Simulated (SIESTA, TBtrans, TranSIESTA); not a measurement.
# 2 layers of graphene between Ni(111) leads, 3.2 Å off each face: electron transport, part 3 of 4

Aim: the magnetoresistance of 2 layers of graphene between Ni(111) leads, 3.2 Å off each face. The current runs along the third cell vector; the first and last atoms are layers of the leads.

SIESTA 5.4.2, TranSIESTA 5.4.2 and TBtrans 5.4.2; LDA, numerical atomic orbitals (SZP), PseudoDojo norm-conserving files converted to PSML; Green functions with half-infinite leads (the session's first sound run).

So far. Step 2 (The electrode): SIESTA lists orbital radii in bohr. The longest on the lead's atoms, 6.13 bohr, is 3.24 Å, so two such orbitals overlap up to 6.49 Å; the nearest atoms of layers two apart are 14.30 Å apart. The projectors of the pseudopotentials let the Hamiltonian reach a little farther than the overlap. Step 3 (The junction at zero bias, case parallel): The open region is not held to a fixed charge; it ends 4.0e-5 electron under neutrality, which is small.

### Step 4. Transmission at zero bias, case parallel

This step: LDA, numerical atomic orbitals (SZP), PseudoDojo norm-conserving files converted to PSML; open system by non-equilibrium Green functions (TBtrans 5.4.2).

With the Hamiltonian fixed, the transmission follows on an energy grid along the real axis; no further self-consistency is needed.

The input, TBT.fdf:

```
TS.Voltage 0 eV
%block TBT.k
  20 0 0 0.0
  0 20 0 0.0
  0 0 1 0.0
%endblock TBT.k
%block TBT.Contour.line
  from -1.02 eV to 1.02 eV
  delta 0.04 eV
  method mid-rule
%endblock TBT.Contour.line
TBT.T.Bulk true
TBT.DOS.Gf true
TBT.T.Eig 0
TBT.Elecs.Eta 0.0001 eV
%include DEV.fdf
```

On the command line:

```console
> OMP_NUM_THREADS=1 mpirun -n 4 tbtrans TBT.fdf > parallel.tbt0.out
```

The log of the run:

```text
[set-up: chosen lines alone; mixer, timer, moment and ruler lines and repeats of a warning are left out throughout]
                           *  WELCOME TO TBtrans  *
reinit: Reading from file TBT.fdf
reinit: System Label: DEV
tbt: Number of transport k-points = 202
tbt: Electronic temperature (reference)             =  300.0000 K
tbt: No applied bias
tbt:           >> Electrodes <<
tbt: >> Left
tbt:   Chemical shift                               =    0.000000 eV
tbt:   Electronic temperature                       =  300.000000 K
tbt:   Electrode self-energy imaginary Eta          =  0.1000E-03 eV
tbt: >> Right
tbt:   Chemical shift                               =    0.000000 eV
tbt:   Electronic temperature                       =  300.000000 K
tbt:   Electrode self-energy imaginary Eta          =  0.1000E-03 eV
ts:              >> TBtrans contour <<
 Left principal cell is perfect!
 Right principal cell is perfect!
Region (12): [A]-device
  [ 7 -- 18 ]
  [ 1 -- 6 ]
  [ 7 -- 9 ]
  [ 19 -- 24 ]
  [ 16 -- 18 ]
Region (6): [TRI] device region
tbt: [memory] sum of electrode and sparse: 5.461 MB
tbt: Estimated file size of DEV.TBT_UP.nc: 11.762 MB
[...]
Currents (ensure entire Fermi function window):
Left -> Right, V [V] / I [A]:  0.00000     V /  0.00000     A
Left -> Right, V [V] / P [W]:  0.00000     V /  0.00000     W
[...]
tbt: Estimated file size of DEV.TBT_DN.nc: 11.762 MB
[...]
Currents (ensure entire Fermi function window):
Left -> Right, V [V] / I [A]:  0.00000     V /  0.00000     A
Left -> Right, V [V] / P [W]:  0.00000     V /  0.00000     W
```

Run time: 4.1 min. Hardware: 4 MPI ranks of Arm Neoverse V1, shared host; peak memory 0.27 GiB.

Numbers from this step:

```
transmission of spin up   : 8.74e-4
transmission of spin down : 0.02207
open channels, spin up    : 0.6370
open channels, spin down  : 1.889
conductance               : 0.01075 G₀
conductance per area      : 1.55e13 S/m²
```

Each spin. Transmission against energy, zero at the Fermi level:

| energy (eV) | up | down |
| --- | --- | --- |
| -1.000 | 0.00678 | 0.0122 |
| -0.960 | 0.0142 | 0.0181 |
| -0.880 | 0.0205 | 0.0244 |
| -0.840 | 0.0219 | 0.0296 |
| -0.800 | 0.0137 | 0.0217 |
| -0.720 | 0.00443 | 0.0121 |
| -0.680 | 0.00260 | 0.0170 |
| -0.640 | 0.00178 | 0.0265 |
| -0.560 | 0.00223 | 0.0136 |
| -0.520 | 8.9e-4 | 0.00713 |
| -0.440 | 8.0e-4 | 0.00716 |
| -0.400 | 8.0e-4 | 0.0596 |
| -0.360 | 8.1e-4 | 0.0183 |
| -0.280 | 8.3e-4 | 0.00960 |
| -0.240 | 8.4e-4 | 0.00505 |
| -0.200 | 8.5e-4 | 0.00447 |
| -0.120 | 8.5e-4 | 0.0180 |
| -0.080 | 8.2e-4 | 0.0278 |
| -0.040 | 8.5e-4 | 0.0258 |
| 0.000 | 8.7e-4 | 0.0221 |
| 0.040 | 9.1e-4 | 0.0152 |
| 0.080 | 9.4e-4 | 0.0122 |
| 0.120 | 9.9e-4 | 0.0139 |
| 0.200 | 0.00110 | 0.0117 |
| 0.240 | 0.00118 | 0.0148 |
| 0.280 | 0.00128 | 0.00157 |
| 0.360 | 0.00156 | 0.00134 |
| 0.400 | 0.00177 | 0.00112 |
| 0.440 | 0.00204 | 0.00118 |
| 0.520 | 0.00420 | 0.00138 |
| 0.560 | 0.00826 | 0.00183 |
| 0.640 | 0.0209 | 0.00431 |
| 0.680 | 0.0251 | 0.00776 |
| 0.720 | 0.0326 | 0.0144 |
| 0.800 | 0.0464 | 0.0307 |
| 0.840 | 0.0453 | 0.0301 |
| 0.880 | 0.0422 | 0.0263 |
| 0.960 | 0.0480 | 0.0347 |
| 1.000 | 0.0564 | 0.0421 |

At the mean Fermi level; k in fractions of b1, b2. Transmission by k, spin up, the first 40 of 202 rows:

| k1 | k2 | weight | t |
| --- | --- | --- | --- |
| -0.45 | 3.25e-17 | 0.005 | 6.58e-4 |
| -0.4 | 9.44e-18 | 0.005 | 1.85e-4 |
| -0.35 | 2.17e-17 | 0.005 | 5.24e-4 |
| -0.3 | -1.76e-18 | 0.005 | 8.64e-4 |
| -0.25 | 1.02e-17 | 0.005 | 0.001261 |
| -0.2 | 4.72e-18 | 0.005 | 0.001847 |
| -0.15 | -8.79e-19 | 0.005 | 0.002911 |
| -0.1 | 2.36e-18 | 0.005 | 0.005704 |
| -0.05 | 1.18e-18 | 0.005 | 3.03e-9 |
| 0 | 0 | 0.0025 | 4.66e-11 |
| 0.5 | -2.03e-17 | 0.0025 | 0.003385 |
| -0.45 | 0.05 | 0.005 | 0.001631 |
| -0.4 | 0.05 | 0.005 | 8.45e-5 |
| -0.35 | 0.05 | 0.005 | 3.12e-4 |
| -0.3 | 0.05 | 0.005 | 6.70e-4 |
| -0.25 | 0.05 | 0.005 | 0.001002 |
| -0.2 | 0.05 | 0.005 | 0.001439 |
| -0.15 | 0.05 | 0.005 | 0.002129 |
| -0.1 | 0.05 | 0.005 | 0.003495 |
| -0.05 | 0.05 | 0.005 | 0.006967 |
| 0 | 0.05 | 0.005 | 3.03e-9 |
| 0.05 | 0.05 | 0.005 | 3.03e-9 |
| 0.1 | 0.05 | 0.005 | 0.006967 |
| 0.15 | 0.05 | 0.005 | 0.003495 |
| 0.2 | 0.05 | 0.005 | 0.002129 |
| 0.25 | 0.05 | 0.005 | 0.001439 |
| 0.3 | 0.05 | 0.005 | 0.001002 |
| 0.35 | 0.05 | 0.005 | 6.70e-4 |
| 0.4 | 0.05 | 0.005 | 3.12e-4 |
| 0.45 | 0.05 | 0.005 | 8.45e-5 |
| 0.5 | 0.05 | 0.005 | 0.001631 |
| -0.45 | 0.1 | 0.005 | 5.67e-14 |
| -0.4 | 0.1 | 0.005 | 5.25e-14 |
| -0.35 | 0.1 | 0.005 | 1.60e-6 |
| -0.3 | 0.1 | 0.005 | 4.45e-4 |
| -0.25 | 0.1 | 0.005 | 7.59e-4 |
| -0.2 | 0.1 | 0.005 | 0.001068 |
| -0.15 | 0.1 | 0.005 | 0.001509 |
| -0.1 | 0.1 | 0.005 | 0.002208 |
| -0.05 | 0.1 | 0.005 | 0.003495 |

Mulliken DOS an atom, spin up over height of the atomic layer and energy from the Fermi level.

Ten even steps from '_' (0.00 states/eV) to '@' (2.72 states/eV), each cell a mean:
```
____________________
____________________
____________________
____________________
____________________
____________________
____________________
____________________
____________________
____________________
____________________
____________________
____________________
____________________
......____..........
..________..__......
==----____----==++++
@@%%##____##%%@@@@@@
%%%%@@____@@@@%%####
++**%%____%%**++++==
====**____**========
==++**____**++====++
```
Columns: height of the atomic layer (Å) from 13.2 to 35.1 (not evenly spaced); rows upwards: energy from the Fermi level (eV) from -1 to 1.

At the mean Fermi level; k in fractions of b1, b2. Transmission by k, spin down, the first 40 of 202 rows:

| k1 | k2 | weight | t |
| --- | --- | --- | --- |
| -0.45 | 3.25e-17 | 0.005 | 1.54e-4 |
| -0.4 | 9.44e-18 | 0.005 | 2.12e-4 |
| -0.35 | 2.17e-17 | 0.005 | 0.001144 |
| -0.3 | -1.76e-18 | 0.005 | 0.00163 |
| -0.25 | 1.02e-17 | 0.005 | 0.002171 |
| -0.2 | 4.72e-18 | 0.005 | 0.002898 |
| -0.15 | -8.79e-19 | 0.005 | 0.003914 |
| -0.1 | 2.36e-18 | 0.005 | 0.005393 |
| -0.05 | 1.18e-18 | 0.005 | 0.01074 |
| 0 | 0 | 0.0025 | 8.04e-10 |
| 0.5 | -2.03e-17 | 0.0025 | 0.0081 |
| -0.45 | 0.05 | 0.005 | 2.20e-5 |
| -0.4 | 0.05 | 0.005 | 1.86e-4 |
| -0.35 | 0.05 | 0.005 | 8.84e-4 |
| -0.3 | 0.05 | 0.005 | 0.001903 |
| -0.25 | 0.05 | 0.005 | 0.002002 |
| -0.2 | 0.05 | 0.005 | 0.002664 |
| -0.15 | 0.05 | 0.005 | 0.003616 |
| -0.1 | 0.05 | 0.005 | 0.004876 |
| -0.05 | 0.05 | 0.005 | 0.006536 |
| 0 | 0.05 | 0.005 | 0.01074 |
| 0.05 | 0.05 | 0.005 | 0.01074 |
| 0.1 | 0.05 | 0.005 | 0.006536 |
| 0.15 | 0.05 | 0.005 | 0.004876 |
| 0.2 | 0.05 | 0.005 | 0.003616 |
| 0.25 | 0.05 | 0.005 | 0.002664 |
| 0.3 | 0.05 | 0.005 | 0.002002 |
| 0.35 | 0.05 | 0.005 | 0.001903 |
| 0.4 | 0.05 | 0.005 | 8.84e-4 |
| 0.45 | 0.05 | 0.005 | 1.86e-4 |
| 0.5 | 0.05 | 0.005 | 2.19e-5 |
| -0.45 | 0.1 | 0.005 | 1.51e-4 |
| -0.4 | 0.1 | 0.005 | 0.004702 |
| -0.35 | 0.1 | 0.005 | 0.001212 |
| -0.3 | 0.1 | 0.005 | 0.001751 |
| -0.25 | 0.1 | 0.005 | 0.00342 |
| -0.2 | 0.1 | 0.005 | 0.002611 |
| -0.15 | 0.1 | 0.005 | 0.003603 |
| -0.1 | 0.1 | 0.005 | 0.004501 |
| -0.05 | 0.1 | 0.005 | 0.004876 |

Mulliken DOS an atom, spin down over height of the atomic layer and energy from the Fermi level.

Ten even steps from '0' (0.00 states/eV) to '9' (4.74 states/eV), each cell a mean:
```
0000000000
0000000000
0000000000
0000000000
0000000000
0000000000
0000000000
2210011222
3330034333
6790076555
3440044333
2230032223
2230032222
2230032222
1230032121
2240042221
2220022222
2120021222
3120021322
3220022323
2220022222
1220022111
```
Columns: height of the atomic layer (Å) from 13.2 to 35.1 (not evenly spaced); rows upwards: energy from the Fermi level (eV) from -1 to 1.

Each spin. Table of open channels of the lead by energy, zero at the Fermi level:

| energy (eV) | up | down |
| --- | --- | --- |
| -1.000 | 1.71 | 1.12 |
| -0.960 | 1.71 | 1.27 |
| -0.880 | 1.65 | 1.51 |
| -0.840 | 1.80 | 1.48 |
| -0.800 | 1.80 | 1.53 |
| -0.720 | 1.95 | 1.57 |
| -0.680 | 2.14 | 1.54 |
| -0.640 | 2.02 | 1.48 |
| -0.560 | 1.49 | 1.52 |
| -0.520 | 1.13 | 1.61 |
| -0.440 | 0.695 | 1.46 |
| -0.400 | 0.577 | 1.46 |
| -0.360 | 0.607 | 1.43 |
| -0.280 | 0.651 | 1.53 |
| -0.240 | 0.607 | 1.58 |
| -0.200 | 0.637 | 1.68 |
| -0.120 | 0.652 | 1.59 |
| -0.080 | 0.652 | 1.58 |
| -0.040 | 0.637 | 1.70 |
| 0.000 | 0.637 | 1.89 |
| 0.040 | 0.667 | 1.86 |
| 0.080 | 0.667 | 1.99 |
| 0.120 | 0.667 | 1.96 |
| 0.200 | 0.697 | 1.44 |
| 0.240 | 0.726 | 1.32 |
| 0.280 | 0.727 | 1.11 |
| 0.360 | 0.727 | 0.830 |
| 0.400 | 0.756 | 0.681 |
| 0.440 | 0.727 | 0.681 |
| 0.520 | 0.727 | 0.637 |
| 0.560 | 0.727 | 0.637 |
| 0.640 | 0.757 | 0.637 |
| 0.680 | 0.757 | 0.667 |
| 0.720 | 0.742 | 0.667 |
| 0.800 | 0.772 | 0.667 |
| 0.840 | 0.772 | 0.727 |
| 0.880 | 0.787 | 0.726 |
| 0.960 | 0.787 | 0.757 |
| 1.000 | 0.787 | 0.727 |

Each spin; device region. Density of states against energy, zero at the Fermi level; read off at these points; values in states/eV:

| energy (eV) | up | down |
| --- | --- | --- |
| -1.000 | 11.3 | 8.07 |
| -0.960 | 12.4 | 8.20 |
| -0.920 | 10.9 | 6.93 |
| -0.800 | 13.6 | 10.3 |
| -0.720 | 16.7 | 9.72 |
| -0.640 | 22.2 | 9.72 |
| -0.600 | 19.4 | 9.61 |
| -0.520 | 9.78 | 9.95 |
| -0.440 | 2.87 | 8.41 |
| -0.320 | 3.18 | 8.31 |
| -0.240 | 1.43 | 9.25 |
| -0.160 | 1.34 | 11.2 |
| -0.040 | 1.14 | 11.0 |
| 0.000 | 1.10 | 12.8 |
| 0.040 | 1.30 | 15.6 |
| 0.160 | 1.82 | 37.7 |
| 0.240 | 1.84 | 13.3 |
| 0.320 | 1.45 | 8.64 |
| 0.440 | 1.16 | 3.03 |
| 0.520 | 1.11 | 1.58 |
| 0.600 | 1.32 | 1.37 |
| 0.720 | 1.32 | 1.50 |
| 0.800 | 1.66 | 1.57 |
| 0.920 | 1.48 | 2.99 |
| 1.000 | 1.41 | 1.77 |

The conductance is 0.0107 G0. By hand: With G0 = 2e²/h = 77.48 µS, G = 0.0107 × 77.48 µS = 0.833 µS, a resistance of 1.20 MΩ a cell. Per area that is a resistance of 0.0644 Ω µm². The largest transmission for spin up lies at k = (-0.05, 0.05), 0.0070. The largest transmission for spin down lies at k = (-0.30, 0.30), 0.76.

### Step 5. The second electrode, moments turned, case antiparallel

This step: LDA, numerical atomic orbitals (SZP), PseudoDojo norm-conserving files converted to PSML; periodic bulk run (SIESTA 5.4.2).

System of this step: principal layer of the right lead, moments turned. The cell holds 6 atoms: 6 Ni. Cell: a = 2.489 Å, b = 2.489 Å, c = 12.194 Å, α = 90.0°, β = 90.0°, γ = 60.0°. The structure's axis is c.

With opposed moments the two leads differ, so the upper one needs an electrode run of its own, started with the moments turned.

The input, ELECR.fdf:

```
SystemLabel ELECR
NumberOfAtoms 6
NumberOfSpecies 2
%block ChemicalSpeciesLabel
  1 28 Ni
  2 6 C
%endblock ChemicalSpeciesLabel
LatticeConstant 1.0 Ang
%block LatticeVectors
  2.489016 0.000000 0.000000
  1.244508 2.155551 0.000000
  0.000000 0.000000 12.193638
%endblock LatticeVectors
AtomicCoordinatesFormat Ang
%block AtomicCoordinatesAndAtomicSpecies
  0.000000 0.000000 1.016136 1
  1.244508 0.718517 3.048409 1
  2.489016 1.437034 5.080682 1
  0.000000 0.000000 7.112955 1
  1.244508 0.718517 9.145228 1
  2.489016 1.437034 11.177501 1
%endblock AtomicCoordinatesAndAtomicSpecies
%block DM.InitSpin
  1 -0.70
  2 -0.70
  3 -0.70
  4 -0.70
  5 -0.70
  6 -0.70
%endblock DM.InitSpin
XC.Functional LDA
XC.Authors PW92
PAO.BasisSize SZP
PAO.EnergyShift 0.01 Ry
PAO.SplitNorm 0.15
Mesh.Cutoff 300 Ry
ElectronicTemperature 300 K
Spin polarized
MaxSCFIterations 200
SCF.MustConverge true
SCF.DM.Tolerance 0.0001
SCF.H.Tolerance 0.001 eV
SCF.Mixer.Method Pulay
SCF.Mixer.Weight 0.05
SCF.Mixer.History 10
WriteMullikenPop 1
%block kgrid.MonkhorstPack
  10 0 0 0.0
  0 10 0 0.0
  0 0 8 0.0
%endblock kgrid.MonkhorstPack
Diag.ParallelOverK true
TS.HS.Save true
TS.DE.Save true
```

On the command line:

```console
> OMP_NUM_THREADS=1 mpirun -n 4 siesta ELECR.fdf > antiparallel.lead2.out
```

The log of the run:

```text
[set-up: chosen lines alone; mixer, timer, moment and ruler lines and repeats of a warning are left out throughout]
                           *  WELCOME TO SIESTA  *
reinit: Reading from file ELECR.fdf
reinit: System Label: ELECR
Semicore shell(s) with  8 electrons included in the valence for Ni
# WARNING: This information might be incomplete!
siesta: System type = bulk
initatomlists: Number of atoms, orbitals, and projectors:      6    78   108
redata: Spin configuration                          = collinear
redata: Mesh Cutoff                                 =   300.0000 Ry
redata: Max. number of SCF Iter                     =      200
Total number of electrons:   108.000000
siesta: k-grid: Number of k-points = 449
Attempting to read DM from file... Failed...
InitMesh: MESH = 24 x 24 x 128 = 73728
InitMesh: Mesh cutoff (required, used) =   300.000   304.548 Ry
[...]
iscf     Eharris(eV)        E_KS(eV)     FreeEng(eV)     dDmax    Ef(eV) dHmax(eV)
   scf:    1   -27351.744166   -27356.873196   -27356.895030  0.903784 -1.286167  7.878984
   scf:    2   -27359.665105   -27358.296647   -27358.318688  0.014843 -1.543023  6.949641
   scf:    3   -27364.722999   -27363.119528   -27363.143847  0.095621 -3.420211  0.231491
   scf:    4   -27363.136224   -27363.132577   -27363.156661  0.004498 -3.322605  0.302427
   scf:    5   -27363.133767   -27363.134409   -27363.158423  0.003817 -3.276093  0.290363
   scf:    6   -27363.143190   -27363.139594   -27363.163704  0.002124 -3.315966  0.076497
   scf:    7   -27363.140541   -27363.140140   -27363.164245  0.000592 -3.327884  0.034991
   scf:    8   -27363.140352   -27363.140266   -27363.164346  0.000418 -3.333409  0.023795
   scf:    9   -27363.140284   -27363.140289   -27363.164344  0.000375 -3.338023  0.015070
   scf:   10   -27363.140446   -27363.140368   -27363.164378  0.000394 -3.335484  0.006535
mix: Pulay -- inversion failed, > SVD [rank/size] 7 / 9
   scf:   11   -27363.140385   -27363.140377   -27363.164381  0.000059 -3.334778  0.003988
   scf:   12   -27363.140380   -27363.140379   -27363.164382  0.000026 -3.334206  0.001972
   scf:   13   -27363.140385   -27363.140382   -27363.164382  0.000024 -3.333807  0.002003
   scf:   14   -27363.140392   -27363.140387   -27363.164382  0.000033 -3.333299  0.000042
SCF Convergence by DM+H criterion
max |DM_out - DM_in|         :     0.0000332188
max |H_out - H_in|      (eV) :     0.0000417197
SCF cycle converged after 14 iterations
[...]
siesta: E_KS(eV) =           -27363.1404
[...]
Max    0.005872    constrained
[...]
siesta: Final energy (eV):
siesta:  Band Struct. =   -3995.305072
siesta:       Kinetic =   13001.910764
siesta:       Hartree =    7691.849340
siesta:         Edftu =       0.000000
siesta:       Eso     =       0.000000
siesta:    Ext. field =       0.000000
siesta:         Exch. =   -3212.631419
siesta:         Corr. =    -254.158078
siesta:     Bulk bias =       0.000000
siesta:   Exch.-corr. =   -3466.789497
siesta:  Ion-electron =  -28766.765674
siesta:       Ion-ion =  -15823.345320
siesta:       Ekinion =       0.000000
siesta: D3 dispersion =       0.000000
siesta:         Total =  -27363.140387
siesta:         Fermi =      -3.333299
[...]
WARNING: BASIS_ENTHALPY and BASIS_HARRIS_ENTHALPY files are deprecated. They will be removed in future releases.
[...]
Mulliken Atomic Populations:
Atom #   charge [q] valence [e]      Sz [e]  Species
     1     0.000007   17.999993   -0.706364  Ni
     2    -0.000014   18.000014   -0.706360  Ni
     3     0.000007   17.999993   -0.706364  Ni
     4     0.000007   17.999993   -0.706364  Ni
     5    -0.000014   18.000014   -0.706360  Ni
     6     0.000007   17.999993   -0.706364  Ni
-------------------------------------------
 Total     0.000000               -4.238174
[...]
Job completed
Job completed
```

It took 22 s on 4 MPI ranks; peak memory 0.69 GiB.

Numbers from this step:

```yaml
orbitals: 78
```

Mulliken moment by atom:

| atom | Mulliken moment (μB) |
| --- | --- |
| Ni1 | -0.706 |
| Ni2 | -0.706 |
| Ni3 | -0.706 |
| Ni4 | -0.706 |
| Ni5 | -0.706 |
| Ni6 | -0.706 |

(Part 3 of 4 ends here.)

[Logs are printed without paths, hosts, clocks, repeated set-up lines and the standing remarks that a program may print on its own settings, such as how far it seeks lower states.]

[Hosts, paths, dates, database ids (printed as entryN), source tags and the programs' standing remarks are cut or masked in the printed files.]

[The hand estimate by Mott's formula is printed only where it lies within 25 % of the full integral.]
